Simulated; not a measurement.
# 1T-SnS2 bilayer (AB) in a perpendicular field, part 3 of 4

What dipole does a perpendicular field induce in the 1T-SnS2 bilayer (AB), and does the gap follow? A positive field points along +c.

Plane-wave DFT, PBE-D3(BJ), built-in PAW (the session's first sound run).

So far, gap along the path (eV): step 3 (atoms held, field 0) 1.34; step 5 (field -0.05 V/Å) 1.33; step 6 (field 0.1 V/Å) 1.31; step 7 (field 0.2 V/Å) 1.24; step 8 (field 0.3 V/Å) 1.16.

## (9) Response, atoms held

This step: plane-wave DFT, PBE-D3(BJ), built-in PAW; response to a field along the normal, atoms held.

The dipoles give the slope, and the difference of two potentials shows where the field is screened.

This step gave:

| Property | Result |
| --- | --- |
| equivalent conductor thickness p/(ε₀AE) | 9.616 Å |
| distance between the outer atoms | 8.904 Å |

The dipole of the cell by applied field:

```tsv
applied field (V/Å)	dipole of the cell (e·Å)
-0.050	-0.0309
0.000	-9.0e-7
0.050	0.0309
0.100	0.0619
0.200	0.124
0.300	0.186
```

Local field over the applied field, running mean. From the potentials at -0.05 and 0.05 V/Å; running mean over 2.5 Å. The local field over applied field by z:

z (Å), local field over applied field and a bar:
```
        5      0.997 ##############################
        6      0.975 #############################
        7      0.838 #########################
        8      0.514 ##############
        9      0.193 ####
       10      0.074 
       11      0.073 
       12      0.169 ###
       13      0.332 ########
       14      0.321 ########
       15      0.154 ###
       16      0.069 
       17      0.079 
       18      0.216 #####
       19      0.548 ###############
       20      0.860 ##########################
       21      0.980 #############################
       22      0.998 ##############################
```

The induced electron density oscillates, so the rows of the table below give means over windows of 2.99 Å about each position, cut where the curve ends. Its maxima inside the range that stand out by 2 % of the span (Å: e/Å³ per V/Å): 8.1: 0.00357, 11.1: 0.00102, 14.2: 0.00244, 17.0: 9.7e-4. Its minima: 9.9: -9.7e-4, 12.7: -0.00244, 15.8: -0.00102, 18.8: -0.00357.

Electrons, planar mean, per unit field. The induced electron density by z; means over each step:

```tsv
z (Å)	induced electron density (e/Å³ per V/Å)
5.53	1.5e-4
8.52	0.00156
11.51	-6.7e-4
14.50	6.6e-4
17.49	-9.2e-4
20.48	-7.8e-4
```

The smaller of the gaps on the path and on the k-mesh, counted as 0 under 0.03 eV. Table of gap by applied field:

```tsv
applied field (V/Å)	gap (eV)
-0.050	1.33
0.000	1.34
0.050	1.33
0.100	1.31
0.200	1.24
0.300	1.16
```

By hand: between -0.05 and 0.05 V/Å the dipole changes by 0.06185 e·Å, a slope of 0.6185 e·Å²/V. A perfect conductor of thickness t has p = ε₀AEt, so t = 180.95 × 0.6185 / 11.638 = 9.62 Å (e/ε₀ = 180.95 V·Å, A in Å²).

The induced dipole is that of a conductor 9.62 Å thick.

## (10) Relaxing in the field, field 0.1 V/Å

This step: plane-wave DFT, PBE-D3(BJ), built-in PAW.

Now the atoms may follow the field. A weak field makes forces of meV/Å to tens of meV/Å, so the force tolerance is set well below the usual one.

Contents of input.yaml:

```yaml
crystal:
  lattice:
    - [3.6659147724, 0.0, 0.0]
    - [-1.8329573862, 3.174775321, 0.0]
    - [0.0, 0.0, 26.9044185409]
  atoms:
    - { symbol: S, position: [0.6666666667, 0.3333333333, 0.3345175435] }
    - { symbol: Sn, position: [0.0, 0.0, 0.389608889] }
    - { symbol: S, position: [0.3333333333, 0.6666666667, 0.4445989288] }
    - { symbol: S, position: [0.0, 0.0, 0.5554010712] }
    - { symbol: Sn, position: [0.3333333333, 0.6666666667, 0.610391111] }
    - { symbol: S, position: [0.6666666667, 0.3333333333, 0.6654824565] }
kpoints:
  mp_grid: { grid: [12, 12, 1] }
hamiltonian:
  xc: pbe
  dispersion: d3bj
scf:
  occupations: { method: fermi_dirac, width: 0.05 }
  convergence: { dr2_threshold: 1.0e-10 }
efield:
  axis: 3
  dipole_correction: true
  ramp_position: 0.97
  ramp_width: 0.06
  amplitude: 0.1
relax:
  f_tol: 0.001
  max_steps: 60
output:
  write_potential: true
  write_density: true
  volumetric_format: npy
```

Run with:

```sh
dft run input.yaml --threads 4 --pin off --max-ram 6144MiB --backend cpu --events-out ev --progress --plain --runs-dir out
```

Numbers of over 12 decimals in the logs are rounded to 6 here.

Log:

```text
[...]
Crystal: 6 atoms, lattice volume = 313.126 Å³
Basis set: ecut = 420 eV, 6089 PW (Γ), exchange–correlation on 50×50×360 points (8 copies of the dense FFT grid, shifted against one another)
Bands: 32, of which v1, the nominal top of the filled ones, is band 26 counted from 1 (25 counted from 0)
Symmetry: 6 space group operations
k-points: 19 of 144 (time reversal used)
[...]
SCF iter   1: F=—  HF=-15661.557654 eV  |F-HF|=—  |Δ(HF+E_count)|=         —  Δρ=2.78e-2  dr2=3.55e0  ethr=3.10e-3  p=0.070 e·Å  D=4.05e-2 V/Å  ΔV_dip=-1.09 eV  dr2_dipole=6.11e-4  V_vac-E_F(+/−)=7.19/5.83 eV  ⟨swp⟩=11.0  Hψ=3520  notcnv=0
[...]
SCF iter  12: F=-15660.543683 eV  HF=-15660.543683 eV  |F-HF|=1.18e-10  |Δ(HF+E_count)|=   1.93e-9  Δρ=1.97e-7  dr2=8.11e-11  ethr=1.00e-12  p=0.062 e·Å  D=3.57e-2 V/Å  ΔV_dip=-0.96 eV  dr2_dipole=1.48e-12  V_vac-E_F(+/−)=6.73/5.25 eV  ⟨swp⟩=6.8  Hψ=4017  notcnv=0
SCF 1 converged in 12 iterations: F = -15660.543683 eV  dr2 = 8.11e-11
[...]
relax step   1: F+E_penalty+E_count = -15660.54368271 eV  Δ(F+E_penalty+E_count) = +0.000e0 eV  max|allowed force component| = 3.368e-2 eV/Å  Δτ_max = 0.0000 Å  (12 SCF iters, accepted)
[...]
SCF iter   9: F=-15660.543684 eV  HF=-15660.543684 eV  |F-HF|=7.28e-12  |Δ(HF+E_count)|=  6.00e-11  Δρ=7.56e-8  dr2=1.93e-11  ethr=1.00e-12  p=0.064 e·Å  D=3.71e-2 V/Å  ΔV_dip=-1.00 eV  dr2_dipole=7.48e-13  V_vac-E_F(+/−)=6.72/5.27 eV  ⟨swp⟩=7.8  Hψ=3314  notcnv=0
SCF 2 converged in 9 iterations: F = -15660.543684 eV  dr2 = 1.93e-11
[...]
relax step   2: F+E_penalty+E_count = -15660.54368435 eV  Δ(F+E_penalty+E_count) = -1.640e-6 eV  max|allowed force component| = 3.316e-2 eV/Å  Δτ_max = 0.0026 Å  (9 SCF iters, accepted)
SCF iter   1: F=—  HF=-15660.543685 eV  |F-HF|=—  |Δ(HF+E_count)|=         —  Δρ=6.92e-5  dr2=8.88e-5  ethr=1.66e-6  p=0.064 e·Å  D=3.71e-2 V/Å  ΔV_dip=-1.00 eV  dr2_dipole=3.67e-5  V_vac-E_F(+/−)=6.72/5.27 eV  ⟨swp⟩=2.1  Hψ=1156  notcnv=0  defer=25
[...]
SCF iter   8: F=-15660.543743 eV  HF=-15660.543743 eV  |F-HF|=1.82e-12  |Δ(HF+E_count)|=  8.73e-11  Δρ=1.42e-7  dr2=6.63e-11  ethr=1.00e-12  p=0.063 e·Å  D=3.64e-2 V/Å  ΔV_dip=-0.98 eV  dr2_dipole=1.98e-12  V_vac-E_F(+/−)=6.73/5.26 eV  ⟨swp⟩=8.1  Hψ=3615  notcnv=0
SCF 3 converged in 8 iterations: F = -15660.543743 eV  dr2 = 6.63e-11
relax step   3: F+E_penalty+E_count = -15660.54374260 eV  Δ(F+E_penalty+E_count) = -5.826e-5 eV  max|allowed force component| = 1.302e-4 eV/Å  Δτ_max = 0.0012 Å  (8 SCF iters, accepted)
[...]
the band table was solved once a step of the walk had ended and its energy, with any forces and stress, was formed, with the checks that follow a solve (3538 applications of the Hamiltonian). They found nothing against the state; the energy, forces and stress were not computed again (output.eigenvalues in the input reference)
[...]
SCF converged after 8 iterations
Free energy (F): -15660.543743 eV
[...]
Internal energy: -15660.543742 eV  (E = F + TS)
E sigma→0 (E₀):  -15660.543742 eV
Entropy (-TS):   -0.000000 eV (-0.000 meV/atom)
Fermi energy:    -0.324166 eV
Dipole field:    D = 0.036434 V/Å  (p = 0.063047 e·Å, saw-weighted, corrected)
Work function:   not extracted (applied field tilts the vacuum); planar V_es + V_field profile in the machine report
[...]
--- Forces (eV/Å), atoms counted from 1 ---
  atom   1  S      0.00000000    -0.00000000    -0.00010322
  atom   2  Sn     0.00000000    -0.00000000     0.00002510
  atom   3  S      0.00000000     0.00000000     0.00013141
  atom   4  S      0.00000000    -0.00000000    -0.00009111
  atom   5  Sn     0.00000000     0.00000000    -0.00001007
  atom   6  S      0.00000000     0.00000000     0.00005493
  max |Σ_I F_I| component: 7.04e-6 eV/Å
--- Band table (eV; the first three rows and the last of 19) ---
  k-point 0: bands = [... 22 lower, -1.2437, -1.2437, -1.1273, -1.1273, 1.1479, 1.7780, 2.6963, 2.8337, ... 2 higher]
  k-point 1: bands = [... 22 lower, -1.4631, -1.3178, -1.1808, -1.0545, 1.5040, 1.9411, 3.0910, 3.2349, ... 2 higher]
  k-point 2: bands = [... 22 lower, -2.0015, -1.3091, -1.1725, -1.0282, 1.8089, 1.9385, 3.5038, 3.7927, ... 2 higher]
  k-point 18: bands = [... 22 lower, -1.8676, -1.8223, -1.7296, -1.6087, 1.5628, 1.6649, 4.5896, 4.9710, ... 2 higher]
--- Relaxed structure (3 steps of the walk, 3 accepted, 0 SCFs on fresh bases) ---
  F+E_penalty+E_count = -15660.54374260 eV   max|allowed force component| = 1.302e-4 eV/Å
  atoms:
    - { symbol: S, position: [0.666667, 0.333333, 0.334482] }
    - { symbol: Sn, position: [0, 0, 0.389644] }
    - { symbol: S, position: [0.333333, 0.666667, 0.444572] }
    - { symbol: S, position: [0, 0, 0.555389] }
    - { symbol: Sn, position: [0.333333, 0.666667, 0.610444] }
    - { symbol: S, position: [0.666667, 0.333333, 0.665469] }
```

It took 14 s on 4 threads of Arm Neoverse V1, shared host; peak memory 0.56 GiB; 55 s of CPU time.

Hardly anything moved in the relaxation; the energy changed by under 0.2 meV an atom.

Numbers from this step:

| Item | Value |
| --- | --- |
| dipole along the normal | 0.06305 e·Å |

The relaxation took 3 steps and lowered the energy by 6.0e-5 eV; the largest force on the free atoms ends at 1.3e-4 eV/Å.

The dipole is 0.0630 e·Å, and the gap on the mesh 1.317 eV.

## (11) Relaxing in the field, field -0.1 V/Å

The opposite sign, again from the field-free geometry; the difference of the two cancels what relaxes without a field.

Changes to input.yaml since step 10:

```diff
@@ -25,3 +25,3 @@
   ramp_width: 0.06
-  amplitude: 0.1
+  amplitude: -0.1
 relax:
```

Log:

```text
[...]
Crystal: 6 atoms, lattice volume = 313.126 Å³
Basis set: ecut = 420 eV, 6089 PW (Γ), exchange–correlation on 50×50×360 points (8 copies of the dense FFT grid, shifted against one another)
Bands: 32, of which v1, the nominal top of the filled ones, is band 26 counted from 1 (25 counted from 0)
Symmetry: 6 space group operations
k-points: 19 of 144 (time reversal used)
[...]
F+E_penalty+E_count = -15660.54374260 eV   max|allowed force component| = 1.310e-4 eV/Å
  atoms:
    - { symbol: S, position: [0.666667, 0.333333, 0.334531] }
    - { symbol: Sn, position: [0, 0, 0.389556] }
    - { symbol: S, position: [0.333333, 0.666667, 0.444611] }
    - { symbol: S, position: [0, 0, 0.555428] }
    - { symbol: Sn, position: [0.333333, 0.666667, 0.610356] }
    - { symbol: S, position: [0.666667, 0.333333, 0.665518] }
[key lines of the parts left out:]
SCF converged after 8 iterations
Free energy (F): -15660.543743 eV
Fermi energy:    -0.324166 eV
Dipole field:    D = -0.036434 V/Å  (p = -0.063048 e·Å, saw-weighted, corrected)
```

Wall time 14 s (4 threads); peak memory 0.55 GiB; 54 s of CPU time.

No atom moved by 0.005 Å in the relaxation.

This step gave:

| Quantity | Value |
| --- | --- |
| dipole along the normal | -0.06305 e·Å |

The relaxation took 3 steps and lowered the energy by 6.0e-5 eV; the largest force on the free atoms ends at 1.3e-4 eV/Å.

The dipole is -0.0630 e·Å, and the gap on the mesh 1.317 eV.

## (12) Response, atoms relaxed

This step: plane-wave DFT, PBE-D3(BJ), built-in PAW; response to a field along the normal, atoms relaxed.

The same analysis on the two relaxed runs holds the ionic part too; their mesh is coarser, so small differences from the held value can come from that.

This step gave:

```
equivalent conductor thickness p/(ε₀AE) : 9.802 Å
distance between the outer atoms        : 8.905 Å
```

Dipole of the cell against applied field:

```tsv
applied field (V/Å)	dipole of the cell (e·Å)
-0.1000	-0.0630
0.1000	0.0630
```

Local field over the applied field, running mean. From the potentials at -0.1 and 0.1 V/Å; running mean over 2.5 Å. The local field over applied field by z:

z (Å), local field over applied field and a bar from the least value:
```
      4.5      0.999 ##############################
      5.0      0.997 ##############################
      5.5      0.992 ##############################
      6.0      0.975 #############################
      6.5      0.927 ############################
      7.0      0.813 #########################
      7.5      0.689 #####################
      8.0      0.560 ##################
      8.5      0.399 #############
      9.0      0.167 #######
      9.5      0.125 #####
     10.0     -0.031 #
     10.5     -0.065 
     11.0     -0.027 #
     11.5      0.116 #####
     12.0      0.143 ######
     12.5      0.320 ###########
     13.0      0.353 ############
     13.5      0.362 ############
     14.0      0.358 ############
     14.5      0.286 ##########
     15.0      0.129 #####
     15.5      0.104 #####
     16.0     -0.057 
     16.5     -0.064 
     17.0      0.005 ##
     17.5      0.134 ######
     18.0      0.196 #######
     18.5      0.447 ##############
     19.0      0.583 ##################
     19.5      0.711 ######################
     20.0      0.840 ##########################
     20.5      0.940 ############################
     21.0      0.979 #############################
     21.5      0.993 ##############################
     22.0      0.998 ##############################
     22.5      0.999 ##############################
```

The induced electron density oscillates, so the rows of the table below give means over windows of 2.54 Å about each position, cut where the curve ends. Its maxima inside the range that stand out by 2 % of the span (Å: e/Å³ per V/Å): 8.2: 0.00554, 10.8: 0.0218, 14.2: 0.00410, 16.7: 0.0227. Its minima: 10.2: -0.0227, 12.7: -0.00410, 16.1: -0.0218, 18.7: -0.00554.

Electrons, planar mean, per unit field. The induced electron density by z; means over each step:

```tsv
z (Å)	induced electron density (e/Å³ per V/Å)
5.31	6.9e-5
7.85	0.00252
10.39	-2.0e-4
12.93	-6.1e-4
15.47	-0.00316
18.01	0.00201
20.55	-6.3e-4
```

The induced dipole is that of a conductor 9.80 Å thick.

## (13) With spin-orbit coupling, k-mesh 12×12×1

This step: plane-wave DFT, PBE, fully relativistic PAW with spin-orbit coupling.

Heavy atoms split their bands by spin-orbit coupling, so this run uses fully relativistic files and two-component states.

input.yaml, the sections that differ from step 11:

```yaml
kpoints:
  mp_grid: { grid: [12, 12, 1] }
  band_path:
    path: [[0, 0, 0], [0.5, 0, 0], [0.33333333, 0.33333333, 0], [0, 0, 0]]
    npoints: 16
hamiltonian:
  xc: pbe
  pseudopotentials: { kind: paw_fr }
magnetization:
  noncollinear: true
  spin_orbit: true
scf:
  occupations: { method: fermi_dirac, width: 0.05 }
  convergence: { dr2_threshold: 1.0e-09 }
efield:
  axis: 3
  dipole_correction: true
  ramp_position: 0.97
  ramp_width: 0.06
  amplitude: 0
# crystal, output: as in step 11
# relax: removed
```

Log:

```text
[...]
non-collinear run that drives no moment, with spin-orbit: no starting moment large enough to seed its density (crystal.atoms[].spin), no starting occupations that ask for one, no magnetisation constraint and no magnetic field, so the semilocal B_xc is pinned to zero
Crystal: 6 atoms, lattice volume = 313.126 Å³
Basis set: ecut = 420 eV, 6089 PW (Γ)
Bands: 64, of which v1, the nominal top of the filled ones, is band 52 counted from 1 (51 counted from 0)
Symmetry: 6 space group operations + 6 with time reversal
k-points: 19 of 144 (time reversal used)
Projection manifold: j_resolved (fully-relativistic pseudo-atomic orbitals)
[...]
SCF iter   1: F=—  HF=-15664.200312 eV  |F-HF|=—  |Δ(HF+E_count)|=         —  Δρ=2.80e-2  dr2=3.59e0  dr2_m=0.00e0 (ungated)  ethr=3.10e-3  |M|=0.00e0 ∫|m|=0.00e0 μB  |m|>n=0.0e0 m-floor=0.0e0 τ_xc=0.0e0  β_m=0.30  p=0.000 e·Å  D=3.48e-14 V/Å  ΔV_dip=-0.00 eV  dr2_dipole=4.54e-8  V_vac-E_F(+/−)=6.54/6.54 eV  ⟨swp⟩=8.5  Hψ=6272  notcnv=0  defer=26
[...]
spin=Noncollinear: Resta preconditioning applied to the charge; magnetization (m_x, m_y, m_z) channels mix plain (no charge-response kernel on spin).
SCF iter   2: F=—  HF=-15663.375633 eV  |F-HF|=—  |Δ(HF+E_count)|=   8.25e-1  Δρ=1.70e-2  dr2=9.29e-1  dr2_m=0.00e0 (ungated)  ethr=3.10e-3  |M|=0.00e0 ∫|m|=0.00e0 μB  |m|>n=0.0e0 m-floor=0.0e0 τ_xc=0.0e0  β_m=0.45  p=0.000 e·Å  D=3.73e-5 V/Å  ΔV_dip=-0.00 eV  dr2_dipole=4.59e-8  V_vac-E_F(+/−)=6.42/6.42 eV  ⟨swp⟩=2.3  Hψ=1931  notcnv=0  defer=136
[...]
SCF iter  12: F=-15663.189106 eV  HF=-15663.189106 eV  |F-HF|=8.73e-11  |Δ(HF+E_count)|=  3.98e-10  Δρ=3.43e-7  dr2=3.69e-10  dr2_m=0.00e0 (ungated)  ethr=1.92e-12  |M|=0.00e0 ∫|m|=0.00e0 μB  |m|>n=0.0e0 m-floor=0.0e0 τ_xc=0.0e0  p=-0.000 e·Å  D=-2.45e-7 V/Å  ΔV_dip=0.00 eV  dr2_dipole=4.34e-12  V_vac-E_F(+/−)=6.02/6.02 eV  ⟨swp⟩=13.7  Hψ=5935  notcnv=0
SCF 1 converged in 12 iterations: F = -15663.189106 eV  dr2 = 3.69e-10
[...]
SCF converged after 12 iterations
Magnetization: |M| = 0.0000 μB,  M = (+0.0000, +0.0000, +0.0000) μB
Absolute magnetization: 0.0000 μB (∫|m|)
  site 0: m = (+0.0000, +0.0000, +0.0000) μB, |m| = 0.0000 μB  (R = 1.07 Å)
  site 1: m = (+0.0000, +0.0000, +0.0000) μB, |m| = 0.0000 μB  (R = 1.07 Å)
  site 2: m = (+0.0000, +0.0000, +0.0000) μB, |m| = 0.0000 μB  (R = 1.07 Å)
  site 3: m = (+0.0000, +0.0000, +0.0000) μB, |m| = 0.0000 μB  (R = 1.07 Å)
  site 4: m = (+0.0000, +0.0000, +0.0000) μB, |m| = 0.0000 μB  (R = 1.07 Å)
  site 5: m = (+0.0000, +0.0000, +0.0000) μB, |m| = 0.0000 μB  (R = 1.07 Å)
Free energy (F): -15663.189106 eV
[...]
Internal energy: -15663.189106 eV  (E = F + TS)
E sigma→0 (E₀):  -15663.189106 eV
Entropy (-TS):   -0.000000 eV (-0.000 meV/atom)
Fermi energy:    -0.323819 eV
Dipole field:    D = 0.000002 V/Å  (p = 0.000003 e·Å, saw-weighted, corrected)
Work function:   Φ+ = 6.0174 eV   Φ− = 6.0174 eV
[...]
--- Band table (eV; the first three rows and the last of 19) ---
  k-point 0: bands = [... 48 lower, -1.1788, -1.1788, -1.1326, -1.1326, 1.1572, 1.1572, 1.7784, 1.7784, ... 8 higher]
  k-point 1: bands = [... 48 lower, -1.1515, -1.1515, -1.0782, -1.0782, 1.5150, 1.5150, 1.9386, 1.9386, ... 8 higher]
  k-point 2: bands = [... 48 lower, -1.1476, -1.1476, -1.0473, -1.0473, 1.8373, 1.8373, 1.9135, 1.9135, ... 8 higher]
  k-point 18: bands = [... 48 lower, -1.7696, -1.7696, -1.6210, -1.6210, 1.6167, 1.6167, 1.6187, 1.6187, ... 8 higher]
```

Wall time 97 s (4 threads); peak memory 2 GiB; 6.4 min of CPU time.

Numbers from this step:

* dipole along the normal: 3.45e-6 e·Å
* gap along the path: 1.346 eV
* smallest direct gap along the path: 1.564 eV
* ionisation energy, upper face: 6.739 eV
* electron affinity, upper face: 5.393 eV
* gap, the smaller of path and mesh: 1.346 eV

(Part 3 of 4 ends here.)

[Logs are printed without paths, hosts, clocks, repeated set-up lines and the standing remarks that a program may print on its own settings, such as how far it seeks lower states.]

[Hosts, paths, dates, database ids (printed as entryN), source tags and the programs' standing remarks are cut or masked in the printed files.]

[Maps of the electrostatic potential energy from the program leave out the sawtooth potential of an applied field or a dipole correction, so their vacuum need not be flat; planar profiles and work functions include it.]
